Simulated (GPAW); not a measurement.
Records of electronic-structure calculations.

```cif
data_ti4cl
_symmetry_space_group_name_H-M 'P 1'
_symmetry_Int_Tables_number 1
_cell_length_a 2.9500
_cell_length_b 2.9500
_cell_length_c 23.1873
_cell_angle_alpha 90.000
_cell_angle_beta 90.000
_cell_angle_gamma 60.000
_cell_volume 174.75
loop_
_atom_site_label
_atom_site_type_symbol
_atom_site_fract_x
_atom_site_fract_y
_atom_site_fract_z
_atom_site_occupancy
Ti1 Ti 0.66667 0.66667 0.30189 1
Ti2 Ti 0.00000 0.00000 0.40291 1
Ti3 Ti 0.66667 0.66667 0.50513 1
Ti4 Ti 0.00000 0.00000 0.60399 1
Cl5 Cl 0.66667 0.66667 0.67859 1
_calc_subject 'Cl/Ti(0001): work function by functional and basis'
_calc_method 'GPAW, PAW setups; slab in vacuum (and 2 further levels or steps)'
_calc_program 'GPAW 26.7.0'
_calc_settings_of_one_run 'mode pw, cutoff 400 eV, PBE, k mesh (12, 12), fermi-dirac smearing, smearing width 0.1 eV, nbands 160, dipole on, probe 4.8 Å'
_calc_cost '9 runs, 68 min in all on 1 thread of Arm Neoverse V1, shared host (the runs of this entry)'
_calc_notes 'This run has no spin polarisation, although Ti can carry a moment. The runs had no spin polarisation, so a magnetic state, which thin layers of d-metal atoms can have, wasn’t tested. The in-plane lattice was kept as typed, which isn’t the functional’s own and leaves some strain; spin-orbit coupling and temperature are left out.'
_calc_work_function_upper_and_lower_face '4.333 and 4.407 eV'
_calc_dipole_along_the_normal '0.00316 e Å'
```

[Logs are printed without paths, hosts, clocks, repeated set-up lines and the standing remarks that a program may print on its own settings, such as how far it seeks lower states.]

[Hosts, paths, dates, database ids (printed as entryN), source tags and the programs' standing remarks are cut or masked in the printed files.]
